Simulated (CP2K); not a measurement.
# NEXAFS of dimethylamine from linear-response TDDFT, part 2 of 2

Aim: the absorption lines of gas-phase dimethylamine (C K and N K edges), atom by atom, and how they depend on functional, basis and the core-level correction.

CP2K 2026.2; core excitations of dimethylamine by linear-response TDDFT with core-valence separation.

So far. Step 2 (Geometry): The optimisation converged. Bond lengths (Å): C1–N2 1.460, N2–C3 1.460, C–H 1.098 to 1.111, N–H 1.020. Step 4 (GW2X correction, C K edge): Against PBEh(45%) in aug-cc-pVDZ, the leading line moves by +6.45 eV, to 290.54 eV.

**6. GW2X correction, N K edge**

Level of this step: core excitations by linear-response TDDFT with core-valence separation, all-electron GAPW, PBEh(45%), GW2X correction of the core level (CP2K).

Changed: GW2X switched on. The orbitals of the earlier run with this functional and basis are copied in, so most of the SCF is skipped.

Contents of run.inp:

```
&GLOBAL
  PROJECT mol
  RUN_TYPE ENERGY
  PRINT_LEVEL LOW
  PREFERRED_DIAG_LIBRARY SCALAPACK
&END GLOBAL
&FORCE_EVAL
  &DFT
    BASIS_SET_FILE_NAME EMSL_BASIS_SETS
    POTENTIAL_FILE_NAME POTENTIAL
    AUTO_BASIS RI_XAS MEDIUM
    CHARGE 0
    &MGRID
      CUTOFF 300
      REL_CUTOFF 50
      NGRIDS 5
    &END MGRID
    &QS
      METHOD GAPW
    &END QS
    &POISSON
      PERIODIC NONE
      PSOLVER WAVELET
    &END POISSON
    &SCF
      SCF_GUESS RESTART
      EPS_SCF 1.0E-07
      MAX_SCF 60
    &END SCF
    &XC
      &XC_FUNCTIONAL
        &HYB_GGA_XC_PBEH
          _BETA 0.45
        &END HYB_GGA_XC_PBEH
      &END XC_FUNCTIONAL
      &HF
        FRACTION 0.45
        &MEMORY
          MAX_MEMORY 3000
        &END MEMORY
      &END HF
    &END XC
    &XAS_TDP
      &DONOR_STATES
        DEFINE_EXCITED BY_INDEX
        ATOM_LIST 2
        STATE_TYPES 1s
        N_SEARCH 3
        LOCALIZE
      &END DONOR_STATES
      TAMM_DANCOFF T
      N_EXCITED 30
      GRID N 150 200
      &KERNEL
        RI_REGION 3
        &XC_FUNCTIONAL
          &HYB_GGA_XC_PBEH
            _BETA 0.45
          &END HYB_GGA_XC_PBEH
        &END XC_FUNCTIONAL
        &EXACT_EXCHANGE
          FRACTION 0.45
        &END EXACT_EXCHANGE
      &END KERNEL
      &GW2X
      &END GW2X
    &END XAS_TDP
    &LOCALIZE
    &END LOCALIZE
  &END DFT
  &SUBSYS
    &CELL
      ABC 13 13 13
      PERIODIC NONE
    &END CELL
    &TOPOLOGY
      &CENTER_COORDINATES
      &END CENTER_COORDINATES
    &END TOPOLOGY
    &COORD
      C     1.204375    0.184794    0.135085
      N    -0.007484    0.202555   -0.678892
      C    -1.220581   -0.087859    0.079579
      H     1.372275   -0.765788    0.685035
      H     1.155399    0.993125    0.880519
      H     2.078733    0.374478   -0.502182
      H     0.085359   -0.460224   -1.448873
      H    -1.197751   -1.055276    0.625203
      H    -2.085034   -0.093103   -0.598109
      H    -1.385290    0.707298    0.822635
    &END COORD
    &KIND C
      BASIS_SET aug-cc-pVDZ
      POTENTIAL ALL
    &END KIND
    &KIND N
      BASIS_SET aug-cc-pVDZ
      POTENTIAL ALL
    &END KIND
    &KIND H
      BASIS_SET aug-cc-pVDZ
      POTENTIAL ALL
    &END KIND
  &END SUBSYS
&END FORCE_EVAL
```

On the command line:

```bash
> OMP_NUM_THREADS=2 cp2k.psmp -i run.inp -o run.out
```

Numbers of over 12 decimals in the logs are rounded to 6 here.

Output:

```text
 [... SCF ...]
 Total energy:                                              -135.032296
 [...]
  # Start of calculations for donor state of type 1s for atom   2 of kind N
    The following localized MO(s) have been associated with the donor state(s)
    based on the overlap with the components of a minimal STO basis:
                                             Spin   MO index     overlap(sum)
                                                1          1          0.99547
[...]
4                        0.000009
      Final GW2X shift for this donor MO (eV):   5.303499
    Calculations done:
    First singlet XAS excitation energy (eV):                403.013469
    Ionization potentials for XPS (GW2X):                    405.318375
  !===========================================================================!
  !     End of TDDFPT driven X-rays absorption spectroscopy calculations      !
  !===========================================================================!
 ENERGY| Total FORCE_EVAL ( QS ) energy [hartree]           -134.252100
```

The job ended after 12 s (2 threads of Arm Neoverse V2, shared host; peak memory 1.4 GiB; 18 s of CPU time).

The closing ENERGY line (-134.252 Ha) differs from the SCF total energy (-135.032 Ha); it is printed after the GW2X step and isn't used here.

Against PBEh(45%) in aug-cc-pVDZ, the leading line moves by +5.30 eV, to 403.01 eV.

| atom | GW2X shift (eV) | core ionisation energy (eV) | leading line (eV) | term value (eV) |
| --- | --- | --- | --- | --- |
| N2 | 5.30 | 405.32 | 403.01 | 2.31 |

**7. Another functional, C K edge**

Changed: functional from PBEh(45%) to PBE0.

Contents of run.inp:

```
&GLOBAL
  PROJECT mol
  RUN_TYPE ENERGY
  PRINT_LEVEL LOW
  PREFERRED_DIAG_LIBRARY SCALAPACK
&END GLOBAL
&FORCE_EVAL
  &DFT
    BASIS_SET_FILE_NAME EMSL_BASIS_SETS
    POTENTIAL_FILE_NAME POTENTIAL
    AUTO_BASIS RI_XAS MEDIUM
    CHARGE 0
    &MGRID
      CUTOFF 300
      REL_CUTOFF 50
      NGRIDS 5
    &END MGRID
    &QS
      METHOD GAPW
    &END QS
    &POISSON
      PERIODIC NONE
      PSOLVER WAVELET
    &END POISSON
    &SCF
      SCF_GUESS ATOMIC
      EPS_SCF 1.0E-07
      MAX_SCF 60
    &END SCF
    &XC
      &XC_FUNCTIONAL
        &HYB_GGA_XC_PBEH
        &END HYB_GGA_XC_PBEH
      &END XC_FUNCTIONAL
      &HF
        FRACTION 0.25
        &MEMORY
          MAX_MEMORY 3000
        &END MEMORY
      &END HF
    &END XC
    &XAS_TDP
      &DONOR_STATES
        DEFINE_EXCITED BY_INDEX
        ATOM_LIST 1
        STATE_TYPES 1s
        N_SEARCH 3
        LOCALIZE
      &END DONOR_STATES
      TAMM_DANCOFF T
      N_EXCITED 30
      GRID C 150 200
      &KERNEL
        RI_REGION 3
        &XC_FUNCTIONAL
          &HYB_GGA_XC_PBEH
          &END HYB_GGA_XC_PBEH
        &END XC_FUNCTIONAL
        &EXACT_EXCHANGE
          FRACTION 0.25
        &END EXACT_EXCHANGE
      &END KERNEL
    &END XAS_TDP
    &LOCALIZE
    &END LOCALIZE
  &END DFT
  &SUBSYS
    &CELL
      ABC 13 13 13
      PERIODIC NONE
    &END CELL
    &TOPOLOGY
      &CENTER_COORDINATES
      &END CENTER_COORDINATES
    &END TOPOLOGY
    &COORD
      C     1.204375    0.184794    0.135085
      N    -0.007484    0.202555   -0.678892
      C    -1.220581   -0.087859    0.079579
      H     1.372275   -0.765788    0.685035
      H     1.155399    0.993125    0.880519
      H     2.078733    0.374478   -0.502182
      H     0.085359   -0.460224   -1.448873
      H    -1.197751   -1.055276    0.625203
      H    -2.085034   -0.093103   -0.598109
      H    -1.385290    0.707298    0.822635
    &END COORD
    &KIND C
      BASIS_SET aug-cc-pVDZ
      POTENTIAL ALL
    &END KIND
    &KIND N
      BASIS_SET aug-cc-pVDZ
      POTENTIAL ALL
    &END KIND
    &KIND H
      BASIS_SET aug-cc-pVDZ
      POTENTIAL ALL
    &END KIND
  &END SUBSYS
&END FORCE_EVAL
```

Output:

```text
 [... SCF ...]
 Total energy:                                              -135.012073
 [...]
  # Start of calculations for donor state of type 1s for atom   1 of kind C
    The following localized MO(s) have been associated with the donor state(s)
    based on the overlap with the components of a minimal STO basis:
                                             Spin   MO index     overlap(sum)
                                                1          3          0.99360
    The next best overlap for spin 1 is 0.00000 for MO with index    1
    Mulliken population analysis retricted to the associated MO(s) yields:
                                                  Spin  MO index     charge
                                                     1         3      0.994
    Calculations done:
    First singlet XAS excitation energy (eV):                277.587985
  !===========================================================================!
  !     End of TDDFPT driven X-rays absorption spectroscopy calculations      !
  !===========================================================================!
 ENERGY| Total FORCE_EVAL ( QS ) energy [hartree]           -135.012073
```

The job ended after 38 s (2 threads; peak memory 1.4 GiB).

Against PBEh(45%) in aug-cc-pVDZ, the leading line moves by -6.50 eV, to 277.59 eV; the strength of C1's goes from 0.0089 to 0.0041. The next line of C1 over the strength cut lies 0.64 eV higher, against 0.75.

**8. Another functional, N K edge**

Changed: functional from PBEh(45%) to BHandHLYP.

Contents of run.inp:

```
&GLOBAL
  PROJECT mol
  RUN_TYPE ENERGY
  PRINT_LEVEL LOW
  PREFERRED_DIAG_LIBRARY SCALAPACK
&END GLOBAL
&FORCE_EVAL
  &DFT
    BASIS_SET_FILE_NAME EMSL_BASIS_SETS
    POTENTIAL_FILE_NAME POTENTIAL
    AUTO_BASIS RI_XAS MEDIUM
    CHARGE 0
    &MGRID
      CUTOFF 300
      REL_CUTOFF 50
      NGRIDS 5
    &END MGRID
    &QS
      METHOD GAPW
    &END QS
    &POISSON
      PERIODIC NONE
      PSOLVER WAVELET
    &END POISSON
    &SCF
      SCF_GUESS ATOMIC
      EPS_SCF 1.0E-07
      MAX_SCF 60
    &END SCF
    &XC
      &XC_FUNCTIONAL
        &HYB_GGA_XC_BHANDHLYP
        &END HYB_GGA_XC_BHANDHLYP
      &END XC_FUNCTIONAL
      &HF
        FRACTION 0.5
        &MEMORY
          MAX_MEMORY 3000
        &END MEMORY
      &END HF
    &END XC
    &XAS_TDP
      &DONOR_STATES
        DEFINE_EXCITED BY_INDEX
        ATOM_LIST 2
        STATE_TYPES 1s
        N_SEARCH 3
        LOCALIZE
      &END DONOR_STATES
      TAMM_DANCOFF T
      N_EXCITED 30
      GRID N 150 200
      &KERNEL
        RI_REGION 3
        &XC_FUNCTIONAL
          &HYB_GGA_XC_BHANDHLYP
          &END HYB_GGA_XC_BHANDHLYP
        &END XC_FUNCTIONAL
        &EXACT_EXCHANGE
          FRACTION 0.5
        &END EXACT_EXCHANGE
      &END KERNEL
    &END XAS_TDP
    &LOCALIZE
    &END LOCALIZE
  &END DFT
  &SUBSYS
    &CELL
      ABC 13 13 13
      PERIODIC NONE
    &END CELL
    &TOPOLOGY
      &CENTER_COORDINATES
      &END CENTER_COORDINATES
    &END TOPOLOGY
    &COORD
      C     1.204375    0.184794    0.135085
      N    -0.007484    0.202555   -0.678892
      C    -1.220581   -0.087859    0.079579
      H     1.372275   -0.765788    0.685035
      H     1.155399    0.993125    0.880519
      H     2.078733    0.374478   -0.502182
      H     0.085359   -0.460224   -1.448873
      H    -1.197751   -1.055276    0.625203
      H    -2.085034   -0.093103   -0.598109
      H    -1.385290    0.707298    0.822635
    &END COORD
    &KIND C
      BASIS_SET aug-cc-pVDZ
      POTENTIAL ALL
    &END KIND
    &KIND N
      BASIS_SET aug-cc-pVDZ
      POTENTIAL ALL
    &END KIND
    &KIND H
      BASIS_SET aug-cc-pVDZ
      POTENTIAL ALL
    &END KIND
  &END SUBSYS
&END FORCE_EVAL
```

Output:

```text
 [... SCF ...]
 Total energy:                                              -135.087476
 [...]
  # Start of calculations for donor state of type 1s for atom   2 of kind N
    The following localized MO(s) have been associated with the donor state(s)
    based on the overlap with the components of a minimal STO basis:
                                             Spin   MO index     overlap(sum)
                                                1          1          0.99545
    The next best overlap for spin 1 is 0.00000 for MO with index    1
    Mulliken population analysis retricted to the associated MO(s) yields:
                                                  Spin  MO index     charge
                                                     1         1      0.996
    Calculations done:
    First singlet XAS excitation energy (eV):                399.856926
  !===========================================================================!
  !     End of TDDFPT driven X-rays absorption spectroscopy calculations      !
  !===========================================================================!
 ENERGY| Total FORCE_EVAL ( QS ) energy [hartree]           -135.087476
```

Run time: 40 s. Hardware: 2 threads; peak memory 1.4 GiB; 66 s of CPU time.

Against PBEh(45%) in aug-cc-pVDZ, the leading line moves by +2.15 eV, to 399.86 eV; the strength of N2's goes from 0.0119 to 0.0147. The next line of N2 over the strength cut lies 1.26 eV higher, against 1.10.

**9. GW2X on another functional, C K edge**

Changed: functional from PBEh(45%) to PBE0 and GW2X switched on. The orbitals of the earlier run with this functional and basis are copied in, so most of the SCF is skipped.

Contents of run.inp:

```
&GLOBAL
  PROJECT mol
  RUN_TYPE ENERGY
  PRINT_LEVEL LOW
  PREFERRED_DIAG_LIBRARY SCALAPACK
&END GLOBAL
&FORCE_EVAL
  &DFT
    BASIS_SET_FILE_NAME EMSL_BASIS_SETS
    POTENTIAL_FILE_NAME POTENTIAL
    AUTO_BASIS RI_XAS MEDIUM
    CHARGE 0
    &MGRID
      CUTOFF 300
      REL_CUTOFF 50
      NGRIDS 5
    &END MGRID
    &QS
      METHOD GAPW
    &END QS
    &POISSON
      PERIODIC NONE
      PSOLVER WAVELET
    &END POISSON
    &SCF
      SCF_GUESS RESTART
      EPS_SCF 1.0E-07
      MAX_SCF 60
    &END SCF
    &XC
      &XC_FUNCTIONAL
        &HYB_GGA_XC_PBEH
        &END HYB_GGA_XC_PBEH
      &END XC_FUNCTIONAL
      &HF
        FRACTION 0.25
        &MEMORY
          MAX_MEMORY 3000
        &END MEMORY
      &END HF
    &END XC
    &XAS_TDP
      &DONOR_STATES
        DEFINE_EXCITED BY_INDEX
        ATOM_LIST 1
        STATE_TYPES 1s
        N_SEARCH 3
        LOCALIZE
      &END DONOR_STATES
      TAMM_DANCOFF T
      N_EXCITED 30
      GRID C 150 200
      &KERNEL
        RI_REGION 3
        &XC_FUNCTIONAL
          &HYB_GGA_XC_PBEH
          &END HYB_GGA_XC_PBEH
        &END XC_FUNCTIONAL
        &EXACT_EXCHANGE
          FRACTION 0.25
        &END EXACT_EXCHANGE
      &END KERNEL
      &GW2X
      &END GW2X
    &END XAS_TDP
    &LOCALIZE
    &END LOCALIZE
  &END DFT
  &SUBSYS
    &CELL
      ABC 13 13 13
      PERIODIC NONE
    &END CELL
    &TOPOLOGY
      &CENTER_COORDINATES
      &END CENTER_COORDINATES
    &END TOPOLOGY
    &COORD
      C     1.204375    0.184794    0.135085
      N    -0.007484    0.202555   -0.678892
      C    -1.220581   -0.087859    0.079579
      H     1.372275   -0.765788    0.685035
      H     1.155399    0.993125    0.880519
      H     2.078733    0.374478   -0.502182
      H     0.085359   -0.460224   -1.448873
      H    -1.197751   -1.055276    0.625203
      H    -2.085034   -0.093103   -0.598109
      H    -1.385290    0.707298    0.822635
    &END COORD
    &KIND C
      BASIS_SET aug-cc-pVDZ
      POTENTIAL ALL
    &END KIND
    &KIND N
      BASIS_SET aug-cc-pVDZ
      POTENTIAL ALL
    &END KIND
    &KIND H
      BASIS_SET aug-cc-pVDZ
      POTENTIAL ALL
    &END KIND
  &END SUBSYS
&END FORCE_EVAL
```

Output:

```text
 [... SCF ...]
 Total energy:                                              -135.012073
 [...]
  # Start of calculations for donor state of type 1s for atom   1 of kind C
    The following localized MO(s) have been associated with the donor state(s)
    based on the overlap with the components of a minimal STO basis:
                                             Spin   MO index     overlap(sum)
                                                1          3          0.99360
[...]
3                        0.009033
      Final GW2X shift for this donor MO (eV):  13.625813
    Calculations done:
    First singlet XAS excitation energy (eV):                291.213799
    Ionization potentials for XPS (GW2X):                    292.469817
  !===========================================================================!
  !     End of TDDFPT driven X-rays absorption spectroscopy calculations      !
  !===========================================================================!
 ENERGY| Total FORCE_EVAL ( QS ) energy [hartree]           -134.245819
```

The job ended after 12 s (2 threads; peak memory 1.4 GiB; 19 s of CPU time).

The closing ENERGY line (-134.246 Ha) differs from the SCF total energy (-135.012 Ha); it is printed after the GW2X step and isn't used here.

Against PBEh(45%) in aug-cc-pVDZ, the leading line moves by +7.12 eV, to 291.21 eV. The next line of C1 over the strength cut lies 0.65 eV higher, against 0.75.

| atom | GW2X shift (eV) | core ionisation energy (eV) | leading line (eV) | term value (eV) |
| --- | --- | --- | --- | --- |
| C1 | 13.63 | 292.47 | 291.21 | 1.26 |

**10. Another basis, N K edge**

Changed: basis from aug-cc-pVDZ to pc-2.

Contents of run.inp:

```
&GLOBAL
  PROJECT mol
  RUN_TYPE ENERGY
  PRINT_LEVEL LOW
  PREFERRED_DIAG_LIBRARY SCALAPACK
&END GLOBAL
&FORCE_EVAL
  &DFT
    BASIS_SET_FILE_NAME EMSL_BASIS_SETS
    POTENTIAL_FILE_NAME POTENTIAL
    AUTO_BASIS RI_XAS MEDIUM
    CHARGE 0
    &MGRID
      CUTOFF 300
      REL_CUTOFF 50
      NGRIDS 5
    &END MGRID
    &QS
      METHOD GAPW
    &END QS
    &POISSON
      PERIODIC NONE
      PSOLVER WAVELET
    &END POISSON
    &SCF
      SCF_GUESS ATOMIC
      EPS_SCF 1.0E-07
      MAX_SCF 60
    &END SCF
    &XC
      &XC_FUNCTIONAL
        &HYB_GGA_XC_PBEH
          _BETA 0.45
        &END HYB_GGA_XC_PBEH
      &END XC_FUNCTIONAL
      &HF
        FRACTION 0.45
        &MEMORY
          MAX_MEMORY 3000
        &END MEMORY
      &END HF
    &END XC
    &XAS_TDP
      &DONOR_STATES
        DEFINE_EXCITED BY_INDEX
        ATOM_LIST 2
        STATE_TYPES 1s
        N_SEARCH 3
        LOCALIZE
      &END DONOR_STATES
      TAMM_DANCOFF T
      N_EXCITED 30
      GRID N 150 200
      &KERNEL
        RI_REGION 3
        &XC_FUNCTIONAL
          &HYB_GGA_XC_PBEH
            _BETA 0.45
          &END HYB_GGA_XC_PBEH
        &END XC_FUNCTIONAL
        &EXACT_EXCHANGE
          FRACTION 0.45
        &END EXACT_EXCHANGE
      &END KERNEL
    &END XAS_TDP
    &LOCALIZE
    &END LOCALIZE
  &END DFT
  &SUBSYS
    &CELL
      ABC 13 13 13
      PERIODIC NONE
    &END CELL
    &TOPOLOGY
      &CENTER_COORDINATES
      &END CENTER_COORDINATES
    &END TOPOLOGY
    &COORD
      C     1.204375    0.184794    0.135085
      N    -0.007484    0.202555   -0.678892
      C    -1.220581   -0.087859    0.079579
      H     1.372275   -0.765788    0.685035
      H     1.155399    0.993125    0.880519
      H     2.078733    0.374478   -0.502182
      H     0.085359   -0.460224   -1.448873
      H    -1.197751   -1.055276    0.625203
      H    -2.085034   -0.093103   -0.598109
      H    -1.385290    0.707298    0.822635
    &END COORD
    &KIND C
      BASIS_SET pc-2
      POTENTIAL ALL
    &END KIND
    &KIND N
      BASIS_SET pc-2
      POTENTIAL ALL
    &END KIND
    &KIND H
      BASIS_SET pc-2
      POTENTIAL ALL
    &END KIND
  &END SUBSYS
&END FORCE_EVAL
```

Output:

```text
 [... SCF ...]
 Total energy:                                              -135.068591
 [...]
  # Start of calculations for donor state of type 1s for atom   2 of kind N
    The following localized MO(s) have been associated with the donor state(s)
    based on the overlap with the components of a minimal STO basis:
                                             Spin   MO index     overlap(sum)
                                                1          1          0.99901
    The next best overlap for spin 1 is 0.00000 for MO with index    1
    Mulliken population analysis retricted to the associated MO(s) yields:
                                                  Spin  MO index     charge
                                                     1         1      1.000
    Calculations done:
    First singlet XAS excitation energy (eV):                397.527536
  !===========================================================================!
  !     End of TDDFPT driven X-rays absorption spectroscopy calculations      !
  !===========================================================================!
 ENERGY| Total FORCE_EVAL ( QS ) energy [hartree]           -135.068591
```

Elapsed: 48 s, on 2 threads; peak memory 1.8 GiB.

Against PBEh(45%) in aug-cc-pVDZ, the leading line moves by -0.18 eV, to 397.53 eV; the strength of N2's goes from 0.0119 to 0.0162. The next line of N2 over the strength cut lies 1.51 eV higher, against 1.10.

| atom | energy (eV) | states | strength, one atom |
| --- | --- | --- | --- |
| N2 (bonded to 2 C and H) | 397.53 | 1 | 0.0162 |
|  | 399.04 | 1 | 0.0033 |
|  | 399.33 | 1 | 0.0143 |
|  | 399.59 | 1 | 0.0146 |

**11. The C K edge level by level**

| level | exact exchange (%) | C1 (eV) |
| --- | --- | --- |
| PBE0 | 25 | 277.59 |
| PBEh(45%) | 45 | 284.09 |
| PBE0 + GW2X | 25 | 291.21 |
| PBEh(45%) + GW2X | 45 | 290.54 |

Leading lines.

**12. The N K edge level by level**

| level | exact exchange (%) | N2 (eV) |
| --- | --- | --- |
| PBEh(45%) | 45 | 397.71 |
| BHandHLYP | 50 | 399.86 |
| PBEh(45%) + GW2X | 45 | 403.01 |

Leading lines.

**13. Results**

| Item | Value |
| --- | --- |
| C 1s ionisation energy, PBEh(45%) + GW2X | C1 292.65 eV |
| N 1s ionisation energy, PBEh(45%) + GW2X | N2 405.32 eV |
| C K edge, leading lines, PBEh(45%) + GW2X | C1 290.54 eV |
| N K edge, leading lines, PBEh(45%) + GW2X | N2 403.01 eV |

What this shows: At the C K edge the leading line of C1 moves from 277.6 eV (PBE0) to 284.1 eV (PBEh(45%)); with GW2X it lies at 291.2 eV (PBE0) and 290.5 eV (PBEh(45%)). At the N K edge the leading line of N2 moves from 397.7 eV (PBEh(45%)) to 399.9 eV (BHandHLYP); with GW2X it lies at 403.0 eV (PBEh(45%)). Lines are vertical, at one geometry, with no vibrational structure. GW2X ionisation energies and lines can be off by 1 to 2 eV either way, and a good line position may hide errors that cancel. These values hold no scalar relativity, about 0.1 eV for C 1s. Rydberg lines, and the discretised continuum above threshold, depend on the basis and the box.

[Banner, clock and machine lines of the logs are left out without a mark of their own.]

[Logs are printed without paths, hosts, clocks, repeated set-up lines and the standing remarks that a program may print on its own settings, such as how far it seeks lower states.]

[Hosts, paths, dates, database ids (printed as entryN), source tags and the programs' standing remarks are cut or masked in the printed files.]
